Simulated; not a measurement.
# Rock-salt TiC, an end member of the NbC–TiC series (64 atoms): cost and accuracy of settings

Aim: see how far forces, energy and pressure of rock-salt TiC, an end member of the NbC–TiC series (64 atoms) move when the settings change, and what each change costs. A setting counts as converged where the r.m.s. difference of forces stays under 1 % of the r.m.s. force.

Calculated with an electronic-structure code; Kohn-Sham DFT, PBE, PAW (set soft_2), plane waves.

## Step 1: The starting structure

The cell holds 64 atoms: 32 Ti and 32 C. Cell: a = 8.656 Å, b = 8.656 Å, c = 8.656 Å, α = 90.0°, β = 90.0°, γ = 90.0°. It derives from TiC. Rock-salt NbC, 2 x 2 x 2 conventional cells, 32 of 32 Nb sites given to Ti at random (x = 1.000), lattice by Vegard's rule (a = 4.328 Å); not relaxed, displaced by a Gaussian of 0.02 Å.

## Step 2: Plane-wave single point

This run is the reference for what follows, at a cutoff of 420 eV.

File input.yaml:

```yaml
crystal:
  lattice:
    - [8.656, 0.0, 0.0]
    - [0.0, 8.656, 0.0]
    - [0.0, 0.0, 8.656]
  atoms:
    - { symbol: Ti, position: [0.00203, 0.99923, 0.00138] }
    - { symbol: C, position: [0.25235, 0.0029, 0.99898] }
    - { symbol: Ti, position: [0.99947, 0.25155, 0.25092] }
    - { symbol: C, position: [0.25252, 0.25117, 0.25308] }
    - { symbol: Ti, position: [0.24841, 0.00368, 0.24895] }
    - { symbol: C, position: [0.00272, 0.00282, 0.2467] }
    - { symbol: Ti, position: [0.24725, 0.25418, 0.99799] }
    - { symbol: C, position: [0.0002, 0.25354, 0.9986] }
    - { symbol: Ti, position: [0.99904, 0.99993, 0.49985] }
    - { symbol: C, position: [0.25248, 0.00222, 0.49767] }
    - { symbol: Ti, position: [0.99943, 0.25388, 0.75145] }
    - { symbol: C, position: [0.25126, 0.25207, 0.75193] }
    - { symbol: Ti, position: [0.25193, 0.99703, 0.75045] }
    - { symbol: C, position: [0.99954, 0.00452, 0.74918] }
    - { symbol: Ti, position: [0.25134, 0.25078, 0.49701] }
    - { symbol: C, position: [0.99952, 0.24391, 0.49991] }
    - { symbol: Ti, position: [0.00315, 0.50025, 0.99626] }
    - { symbol: C, position: [0.25135, 0.49899, 0.99659] }
    - { symbol: Ti, position: [0.99513, 0.75296, 0.24902] }
    - { symbol: C, position: [0.24916, 0.7492, 0.25145] }
    - { symbol: Ti, position: [0.25233, 0.50185, 0.24898] }
    - { symbol: C, position: [0.00191, 0.50395, 0.25172] }
    - { symbol: Ti, position: [0.2509, 0.75175, 0.99919] }
    - { symbol: C, position: [0.00205, 0.74945, 0.99927] }
    - { symbol: Ti, position: [0.00425, 0.49868, 0.50005] }
    - { symbol: C, position: [0.24561, 0.49907, 0.49897] }
    - { symbol: Ti, position: [0.00401, 0.75323, 0.74725] }
    - { symbol: C, position: [0.24859, 0.75022, 0.74826] }
    - { symbol: Ti, position: [0.24828, 0.5005, 0.74826] }
    - { symbol: C, position: [0.00472, 0.50146, 0.74432] }
    - { symbol: Ti, position: [0.25009, 0.75054, 0.50084] }
    - { symbol: C, position: [0.99627, 0.75159, 0.50042] }
    - { symbol: Ti, position: [0.50325, 0.99714, 0.9997] }
    - { symbol: C, position: [0.75082, 0.99698, 0.99738] }
    - { symbol: Ti, position: [0.50094, 0.24529, 0.24959] }
    - { symbol: C, position: [0.74705, 0.24809, 0.25008] }
    - { symbol: Ti, position: [0.74708, 0.00109, 0.24904] }
    - { symbol: C, position: [0.49747, 0.003, 0.24777] }
    - { symbol: Ti, position: [0.75161, 0.24956, 0.99907] }
    - { symbol: C, position: [0.49921, 0.24504, 0.00163] }
    - { symbol: Ti, position: [0.49969, 0.00139, 0.49716] }
    - { symbol: C, position: [0.7489, 0.00276, 0.50029] }
    - { symbol: Ti, position: [0.49853, 0.25025, 0.74977] }
    - { symbol: C, position: [0.74442, 0.25149, 0.75068] }
    - { symbol: Ti, position: [0.75163, 0.00071, 0.74792] }
    - { symbol: C, position: [0.50093, 0.99724, 0.75157] }
    - { symbol: Ti, position: [0.74942, 0.24694, 0.50074] }
    - { symbol: C, position: [0.49981, 0.25291, 0.49829] }
    - { symbol: Ti, position: [0.50262, 0.50027, 0.00283] }
    - { symbol: C, position: [0.74794, 0.50171, 0.00038] }
    - { symbol: Ti, position: [0.50015, 0.74804, 0.25021] }
    - { symbol: C, position: [0.7504, 0.75167, 0.25302] }
    - { symbol: Ti, position: [0.75198, 0.49917, 0.25098] }
    - { symbol: C, position: [0.50401, 0.49538, 0.24798] }
    - { symbol: Ti, position: [0.75158, 0.74899, 0.00256] }
    - { symbol: C, position: [0.49741, 0.74633, 0.00225] }
    - { symbol: Ti, position: [0.4988, 0.50006, 0.49942] }
    - { symbol: C, position: [0.74933, 0.50039, 0.50429] }
    - { symbol: Ti, position: [0.49663, 0.74874, 0.75089] }
    - { symbol: C, position: [0.75353, 0.74982, 0.75159] }
    - { symbol: Ti, position: [0.751, 0.49881, 0.75095] }
    - { symbol: C, position: [0.5007, 0.50039, 0.74898] }
    - { symbol: Ti, position: [0.74997, 0.75811, 0.49974] }
    - { symbol: C, position: [0.50023, 0.74923, 0.50387] }
kpoints:
  mp_grid: { grid: [2, 2, 2] }
hamiltonian:
  xc: pbe
scf:
  occupations: { method: fermi_dirac, width: 0.05 }
output:
  forces: true
  stress: true
  populations: true
  dos:
    method: { smearing: { sigma: 0.08 } }
    de: 0.1
    projected: { site_lists: { C: [C], Ti: [Ti] } }
  eigenvalues: true
  write_density: true
  write_potential: true
  volumetric_format: npy
  elf: true
```

Run with:

```bash
dft run input.yaml --threads 4 --pin off --max-ram 8192MiB --backend cpu --events-out ev --progress --plain --runs-dir out
```

Numbers of over 12 decimals in the logs are rounded to 6 here.

The log of the run:

```text
Engine: dft, aarch64-unknown-linux-gnu
Pseudopotentials: kind: paw
Pseudopotential: Ti, paw, valence charge 12, recommended cutoff 420 eV (normal), Ti.paw
Pseudopotential: C, paw, valence charge 4, recommended cutoff 420 eV (normal), C.paw
Functional definition: PBE
  parameter kappa = 0.804
  parameter beta = 0.066725
  exchange = pbe_x(kappa = kappa, mu = beta*pi^2/3)
  correlation = pbe_c(beta = beta)
Crystal: 64 atoms, lattice volume = 648.562 Å³
Basis set: ecut = 420 eV, 12797 PW (Γ), exchange–correlation on 120×120×120 points (8 copies of the dense FFT grid, shifted against one another)
Bands: 320, of which v1, the nominal top of the filled ones, is band 256 counted from 1 (255 counted from 0)
Symmetry: 1 space group operations
Space group: P1 (ITA 1), of the structure as read, at distance tolerance 8.7e-5 Å
k-points: 8
Non-local potential: Ti, projectors of the file, l = 0: 3, l = 1: 2, l = 2: 3, l = 3: 1
Non-local potential: C, projectors of the file, l = 0: 2, l = 1: 2, l = 2: 1
PAW form: soft (Blöchl's): semilocal exchange-correlation on the pseudo side does not see the compensation charge
PAW one-centre angular grid: Ti, 590 points (default); XC on 64 Gauss nodes
PAW one-centre angular grid: C, 110 points (default); XC on 64 Gauss nodes
Initial density: superposition of atomic densities (neutral atoms: chi_scale 0, normalization atom), corrected by the library's trained network
Initial wavefunctions: pseudopotential atomic-orbital guess
Functional: x = pbe(κ = 0.804, μ = 0.219515), c = pbe(β = 0.066725)
SCF iter   1: F=—  HF=-88072.811513 eV  |F-HF|=—  |Δ(HF+E_count)|=         —  Δρ=3.29e-3  dr2=5.32e-2  ethr=1.77e-3  ⟨swp⟩=4.0  Hψ=9116  notcnv=0  defer=9
preconditioner: auto → Resta (q_TF=auto, 2.623 Å⁻¹)  ε∞=12.9  [insulator: Δε(μ)=0.206 eV  Ē_g=6.758 eV  σ=0.050 eV  W_gap=0.55  n_scr=202 (ndim 8)  ℏωp=23.3 eV  f_vac=0.000  D(μ)=20.93/eV (n_scr^D=170)  ε∞_Penn≈12.9]
SCF iter   2: F=—  HF=-88072.801449 eV  |F-HF|=—  |Δ(HF+E_count)|=   1.01e-2  Δρ=1.51e-3  dr2=7.82e-3  ethr=1.04e-5  ⟨swp⟩=2.0  Hψ=3525  notcnv=0  defer=185
SCF iter   3: F=—  HF=-88072.801924 eV  |F-HF|=—  |Δ(HF+E_count)|=   4.75e-4  Δρ=4.48e-4  dr2=7.78e-4  ethr=1.53e-6  ⟨swp⟩=2.0  Hψ=2543  notcnv=0  defer=185
SCF iter   4: F=—  HF=-88072.801926 eV  |F-HF|=—  |Δ(HF+E_count)|=   1.62e-6  Δρ=6.54e-5  dr2=1.91e-5  ethr=1.52e-7  ⟨swp⟩=2.0  Hψ=2895  notcnv=0  defer=185
SCF iter   5: F=—  HF=-88072.800410 eV  |F-HF|=—  |Δ(HF+E_count)|=   1.52e-3  Δρ=1.40e-5  dr2=7.68e-7  ethr=3.74e-9  ⟨swp⟩=3.1  Hψ=4155  notcnv=0  defer=185
SCF iter   6: F=-88072.800411 eV  HF=-88072.800411 eV  |F-HF|=3.70e-9  |Δ(HF+E_count)|=   2.65e-7  Δρ=2.92e-6  dr2=3.11e-8  ethr=1.95e-11  ⟨swp⟩=12.9  Hψ=14840  notcnv=0
SCF 1 converged in 6 iterations: F = -88072.800411 eV  dr2 = 3.11e-8
  greatest PAW one-centre occupation: 0.999 electrons in one spin orbital (limit 2), on the Ti atom at site 18 (counted from 0), in its partial waves of l = 0
SCF converged after 6 iterations
Free energy (F): -88072.800411 eV
Harris-Foulkes:  -88072.800411 eV  (|F-HF|=3.70e-9)
Internal energy: -88072.645391 eV  (E = F + TS)
E sigma→0 (E₀):  -88072.722901 eV
Entropy (-TS):   -0.155020 eV (-2.422 meV/atom)
Fermi energy:    14.683953 eV
--- Per-component energies (eV) ---
  E_band       = -3531.545758
  E_kinetic    = 11599.453515
  E_local      = -24788.004519  (includes V_loc(G=0)·N_el)
  E_nonlocal   = 1022.798150
  E_hartree    = 10067.686715
  E_xc         = -4719.227823
  E_vxc        = -5893.621545  (∫ρ·V_xc dr)
  E_paw        = -36647.879303  (= ΣΔE_a)
  E_vpaw       = -5607.552552  (= ΣTr[D̂ρ^β])
  E_aug_tail   = 0.004637  (compensation charges beyond the density's cutoff)
  E_ewald      = -44607.476763
  E_smearing   = -0.155020  (= −TS)
  E_closure    = 0.000000  (closes the sum)
  Σ components = -88072.800411   (vs F -88072.800411, Δ=0.00e0)
--- Forces (eV/Å), atoms counted from 1 ---
  atom   1  Ti    -0.12775616     0.29216821    -0.38532359
  atom   2  C     -0.29185592    -0.33414855     0.02387858
  atom   3  Ti     0.05440283    -0.04148810    -0.11081839
  atom   4  C     -0.42683042     0.03043092    -0.51675630
  atom   5  Ti     0.21605482    -0.44571958     0.03564043
  atom   6  C     -0.47883840    -0.09382902     0.32471931
  atom   7  Ti     0.67081413    -0.50755849     0.19644557
  atom   8  C     -0.06974266    -0.26479073     0.14265791
  atom   9  Ti     0.37178112     0.25874077    -0.02348307
  atom  10  C     -0.27400425    -0.25875199     0.24167662
  atom  11  Ti     0.16074397    -0.63007516    -0.39511486
  atom  12  C     -0.21721377    -0.24108345    -0.29711963
  atom  13  Ti    -0.14551064     0.82087691    -0.11696939
  atom  14  C      0.27808622    -0.36679223     0.05352351
[...]
atom  63  Ti    -0.08488674    -1.23709506     0.41073031
  atom  64  C     -0.17131303     0.20829509    -0.51109297
  max |Σ_I F_I| component: 1.01e-5 eV/Å
--- Stress (GPa, compression-positive) ---
        1.087122      -0.028824       0.017204
       -0.028824       1.065391      -0.004515
        0.017204      -0.004515       0.993238
  P = ⅓ Tr σ = 1.0486 GPa (10.486 kbar)
--- Band table (eV; the first three rows and the last of 8) ---
  k-point 0: bands = ["-41.8246", "-41.7967", "-41.7848", "-41.7821", [... 304 levels ...], "17.6826", "17.6852", "17.6898", "17.8693", "17.8736", "17.8805", "17.8862", "17.8871", "17.8920", "17.8956", "17.9018", "17.9065"]
[...]
--- Löwdin populations: 64 sites ---
  site symbol       q [e]
     0     Ti     11.1614
     1      C      4.7872
     2     Ti     11.1585
[...]
63      C      4.7913
  spilling = 0.003085 (of n_electrons = 512.000000)
```

Elapsed: 65 s, on 4 threads of Arm Neoverse V2, shared host; peak memory 4.6 GiB; 4.2 min of CPU time.

Numbers from this run:

```yaml
free_energy: -88072.8004 eV
free_energy_per_atom: -1376.1375 eV/atom
scf_cycles: 6
pressure: 1.049 GPa
r_m_s_force_component: 0.3436 eV/Å
longest_force: 1.306 eV/Å
fermi_energy: 14.68 eV
levels_partly_filled_by_over_2_per_cent: 18
spilling_of_the_projection: 0.003085
```

The r.m.s. force component of 0.34 eV/Å and the pressure of 1.0 GPa set the scale for the differences below.

## Step 3: Cutoff 350 eV

The basis is cut, and this run measures the price in accuracy. It goes from 420 to 350 eV.

input.yaml, the sections that differ from step 2:

```yaml
output:
  forces: true
  stress: true
  populations: intrinsic
  dos:
    method: { smearing: { sigma: 0.15 } }
    de: 0.1
    projected: { site_lists: { C: [C], Ti: [Ti] } }
  eigenvalues: true
basis:
  ecutwfc: "350 eV"
# crystal, kpoints, hamiltonian, scf: as in step 2
```

The log of the run:

```text
Warning: basis.ecutwfc = 350 eV is below the records' recommended 420 eV, and the density's cutoff is lower with it unless basis.ecutrho_ratio is high enough to keep the records' density cutoff: compare with a run at a higher cutoff
[...]
Crystal: 64 atoms, lattice volume = 648.562 Å³
Basis set: ecut = 350 eV, 9771 PW (Γ), exchange–correlation on 108×108×108 points (8 copies of the dense FFT grid, shifted against one another)
Bands: 320, of which v1, the nominal top of the filled ones, is band 256 counted from 1 (255 counted from 0)
Symmetry: 1 space group operations
[...]
k-points: 8
[...]
SCF iter   1: F=—  HF=-88071.643606 eV  |F-HF|=—  |Δ(HF+E_count)|=         —  Δρ=4.42e-3  dr2=8.41e-2  ethr=1.77e-3  ⟨swp⟩=4.0  Hψ=8920  notcnv=0  defer=9
[...]
SCF iter   6: F=—  HF=-88071.638571 eV  |F-HF|=—  |Δ(HF+E_count)|=   9.25e-7  Δρ=4.39e-6  dr2=1.21e-7  ethr=3.11e-10  ⟨swp⟩=2.0  Hψ=3264  notcnv=0  defer=131
SCF iter   7: F=-88071.638571 eV  HF=-88071.638571 eV  |F-HF|=1.89e-9  |Δ(HF+E_count)|=   4.92e-9  Δρ=9.38e-7  dr2=4.71e-9  ethr=1.95e-11  ⟨swp⟩=7.9  Hψ=9015  notcnv=0
SCF 1 converged in 7 iterations: F = -88071.638571 eV  dr2 = 4.71e-9
[...]
SCF converged after 7 iterations
Free energy (F): -88071.638571 eV
[...]
Internal energy: -88071.483705 eV  (E = F + TS)
E sigma→0 (E₀):  -88071.561138 eV
Entropy (-TS):   -0.154866 eV (-2.420 meV/atom)
Fermi energy:    14.684057 eV
[...]
Σ components = -88071.638571   (vs F -88071.638571, Δ=0.00e0)
--- Forces (eV/Å), atoms counted from 1 ---
  atom   1  Ti    -0.12873679     0.29409626    -0.38712629
  atom   2  C     -0.29119552    -0.33369739     0.02412563
  atom   3  Ti     0.05491130    -0.04024543    -0.11205544
  atom   4  C     -0.42746737     0.03160277    -0.51901242
[...]
atom  64  C     -0.17116100     0.20902150    -0.51215360
  max |Σ_I F_I| component: 4.35e-6 eV/Å
--- Stress (GPa, compression-positive) ---
        1.258613      -0.027972       0.017086
       -0.027972       1.236630      -0.004243
        0.017086      -0.004243       1.166522
  P = ⅓ Tr σ = 1.2206 GPa (12.206 kbar)
--- Band table (eV; the first three rows and the last of 8) ---
[...]
--- intrinsic populations: 64 sites ---
  site symbol       q [e]
     0     Ti     11.1823
     1      C      4.8160
     2     Ti     11.1795
[...]
63      C      4.8201
  spilling = 0.000000 (of n_electrons = 512.000000)
```

The job ended after 48 s (4 threads; peak memory 3.9 GiB).

The program notes that the cutoff lies under the one recommended for these potentials.

Forces differ from the reference by 1.4 meV/Å r.m.s., 0.42 % of their size, within a tolerance of 1 %; the energy by +18 meV/atom and the pressure by +0.17 GPa.

## Step 4: Functional LDA

LDA has no gradient correction and tends to overbind.

This step: Kohn-Sham DFT, LDA, PAW (set soft_2), plane waves.

input.yaml, the sections that differ from step 3:

```yaml
hamiltonian:
  xc: lda
output:
  forces: true
  stress: true
  populations: intrinsic
  dos:
    method: { smearing: { sigma: 0.1 } }
    de: 0.1
    projected: { site_lists: { C: [C], Ti: [Ti] } }
  eigenvalues: true
# crystal, kpoints, scf: as in step 3
# basis: removed
```

The log of the run:

```text
[...]
Crystal: 64 atoms, lattice volume = 648.562 Å³
Basis set: ecut = 420 eV, 12797 PW (Γ)
Bands: 320, of which v1, the nominal top of the filled ones, is band 256 counted from 1 (255 counted from 0)
Symmetry: 1 space group operations
[...]
k-points: 8
[...]
SCF iter   1: F=—  HF=-86244.777373 eV  |F-HF|=—  |Δ(HF+E_count)|=         —  Δρ=1.02e-2  dr2=8.40e-1  ethr=1.77e-3  ⟨swp⟩=4.0  Hψ=9158  notcnv=0  defer=9
[...]
SCF iter   6: F=—  HF=-86244.610763 eV  |F-HF|=—  |Δ(HF+E_count)|=   4.13e-4  Δρ=6.47e-6  dr2=9.38e-7  ethr=2.71e-9  ⟨swp⟩=2.0  Hψ=3010  notcnv=0  defer=196
SCF iter   7: F=-86244.610763 eV  HF=-86244.610763 eV  |F-HF|=4.02e-8  |Δ(HF+E_count)|=   8.41e-8  Δρ=1.83e-6  dr2=4.68e-8  ethr=1.95e-11  ⟨swp⟩=8.9  Hψ=9478  notcnv=0
SCF 1 converged in 7 iterations: F = -86244.610763 eV  dr2 = 4.68e-8
[...]
SCF converged after 7 iterations
Free energy (F): -86244.610763 eV
[...]
Internal energy: -86244.448542 eV  (E = F + TS)
E sigma→0 (E₀):  -86244.529653 eV
Entropy (-TS):   -0.162221 eV (-2.535 meV/atom)
Fermi energy:    14.361834 eV
[...]
Σ components = -86244.610763   (vs F -86244.610763, Δ=0.00e0)
--- Forces (eV/Å), atoms counted from 1 ---
  atom   1  Ti    -0.11980922     0.28043653    -0.36035759
  atom   2  C     -0.29605786    -0.34074375     0.02038425
  atom   3  Ti     0.05606729    -0.05737371    -0.09804768
  atom   4  C     -0.41105033     0.01590600    -0.48081269
[...]
atom  64  C     -0.17504660     0.20229488    -0.49194421
  max |Σ_I F_I| component: 9.40e-6 eV/Å
--- Stress (GPa, compression-positive) ---
      -11.853299      -0.028079       0.017871
       -0.028079     -11.863026      -0.002224
        0.017871      -0.002224     -11.935788
  P = ⅓ Tr σ = -11.8840 GPa (-118.840 kbar)
--- Band table (eV; the first three rows and the last of 8) ---
[...]
--- intrinsic populations: 64 sites ---
  site symbol       q [e]
     0     Ti     11.2161
     1      C      4.7821
     2     Ti     11.2132
[...]
63      C      4.7861
  spilling = 0.000000 (of n_electrons = 512.000000)
```

Run time: 61 s. Hardware: 4 threads; peak memory 4.6 GiB; 4 min of CPU time.

Forces differ from the reference by 17 meV/Å r.m.s., 5.1 % of their size; the pressure by -13 GPa.

## Step 5: Dispersion D3(BJ)

Semilocal functionals miss long-range dispersion, so a term for it is added. Such a term doesn't depend on the density, so the levels stay.

This step: Kohn-Sham DFT, PBE+D3(BJ), PAW (set soft_2), plane waves.

Changes to input.yaml since step 4:

```diff
@@ -10,3 +10,4 @@
 hamiltonian:
-  xc: lda
+  xc: pbe
+  dispersion: d3bj
 scf:
@@ -18,3 +19,3 @@
   dos:
-    method: { smearing: { sigma: 0.1 } }
+    method: { smearing: { sigma: 0.15 } }
     de: 0.1
```

The log of the run:

```text
[...]
Crystal: 64 atoms, lattice volume = 648.562 Å³
Basis set: ecut = 420 eV, 12797 PW (Γ), exchange–correlation on 120×120×120 points (8 copies of the dense FFT grid, shifted against one another)
Bands: 320, of which v1, the nominal top of the filled ones, is band 256 counted from 1 (255 counted from 0)
Symmetry: 1 space group operations
[...]
k-points: 8
[...]
SCF iter   1: F=—  HF=-88101.396569 eV  |F-HF|=—  |Δ(HF+E_count)|=         —  Δρ=3.29e-3  dr2=5.32e-2  ethr=1.77e-3  ⟨swp⟩=4.0  Hψ=9116  notcnv=0  defer=9
[...]
SCF iter   5: F=—  HF=-88101.385466 eV  |F-HF|=—  |Δ(HF+E_count)|=   1.52e-3  Δρ=1.40e-5  dr2=7.68e-7  ethr=3.74e-9  ⟨swp⟩=3.1  Hψ=4155  notcnv=0  defer=185
SCF iter   6: F=-88101.385466 eV  HF=-88101.385466 eV  |F-HF|=3.70e-9  |Δ(HF+E_count)|=   2.65e-7  Δρ=2.92e-6  dr2=3.11e-8  ethr=1.95e-11  ⟨swp⟩=9.0  Hψ=9487  notcnv=0
SCF 1 converged in 6 iterations: F = -88101.385466 eV  dr2 = 3.11e-8
[...]
SCF converged after 6 iterations
Free energy (F): -88101.385466 eV
[...]
Internal energy: -88101.230446 eV  (E = F + TS)
E sigma→0 (E₀):  -88101.307956 eV
Entropy (-TS):   -0.155020 eV (-2.422 meV/atom)
Fermi energy:    14.683953 eV
[...]
Σ components = -88101.385466   (vs F -88101.385466, Δ=0.00e0)
--- Forces (eV/Å), atoms counted from 1 ---
  atom   1  Ti    -0.12675239     0.29185352    -0.38471198
  atom   2  C     -0.29204306    -0.33407886     0.02417803
  atom   3  Ti     0.05393091    -0.04134161    -0.11000541
  atom   4  C     -0.42654551     0.03039683    -0.51706632
[...]
atom  64  C     -0.17131531     0.20857044    -0.51144184
  max |Σ_I F_I| component: 1.22e-5 eV/Å
--- Stress (GPa, compression-positive) ---
       -6.245309      -0.028806       0.017147
       -0.028806      -6.267079      -0.004552
        0.017147      -0.004552      -6.339207
  P = ⅓ Tr σ = -6.2839 GPa (-62.839 kbar)
--- Band table (eV; the first three rows and the last of 8) ---
[...]
--- intrinsic populations: 64 sites ---
  site symbol       q [e]
     0     Ti     11.1824
     1      C      4.8159
     2     Ti     11.1796
[...]
63      C      4.8200
  spilling = 0.000000 (of n_electrons = 512.000000)
```

It took 57 s on 4 threads; peak memory 4.6 GiB; 3.7 min of CPU time.

Forces differ from the reference by 0.49 meV/Å r.m.s., 0.14 % of their size; the pressure by -7.3 GPa.

[end of part 1 of 2]

[Logs are printed without paths, hosts, clocks, repeated set-up lines and the standing remarks that a program may print on its own settings, such as how far it seeks lower states.]

[Hosts, paths, dates, database ids (printed as entryN), source tags and the programs' standing remarks are cut or masked in the printed files.]
